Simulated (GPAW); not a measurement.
# Calculated records

## Zr2COS MXene monolayer: simulated STM images

The cell holds 5 atoms: 1 S, 2 Zr, 1 C and 1 O. Cell: a = 3.367 Å, b = 3.367 Å, c = 21.229 Å, α = 90.0°, β = 90.0°, γ = 120.0°. Vacuum lies along c.

```yaml
method: GPAW, PAW setups; slab in vacuum (and 1 further level or step)
program: GPAW 26.7.0
settings_of_one_run: mode pw, cutoff 500 eV, PBE, k mesh (12, 12), fermi-dirac smearing, smearing width 0.05 eV, nbands 160, dipole on, probe 5.8 Å, height 3 Å, vac 8 Å, STM (-1, 1) V
cost: 2 runs, 15 min in all on 1 thread of Intel Xeon at 2.60GHz (Ice Lake), shared host (the runs of this entry)
notes: The images are of Tersoff-Hamann type: an s-wave tip, no tip-sample forces, heights closer than in a microscope. The relaxation of atoms and cell ran in a fully periodic cell without the dipole layer, so the atoms of this polar layer felt a small spurious field. The layer’s cell and atoms come from the relaxation; spin-orbit coupling and temperature are left out.
work_function_upper_and_lower_face: 4.616 and 6.147 eV
dipole_along_the_normal: 0.0824 e Å
corrugation_at_minus_1_v: 0.205 Å
corrugation_at_1_v: 0.241 Å
```

The corrugation at constant current is largest at 1 V, where the tip height varies by 0.24 Å over the cell. Negative sample bias images filled states, positive bias empty ones. The two faces differ by 1.5 eV, the step that the slab's dipole makes (e p/(ε0 A) gives 1.5 eV), so the dipole layer is needed.

[Logs are printed without paths, hosts, clocks, repeated set-up lines and the standing remarks that a program may print on its own settings, such as how far it seeks lower states.]

[Hosts, paths, dates, database ids (printed as entryN), source tags and the programs' standing remarks are cut or masked in the printed files.]
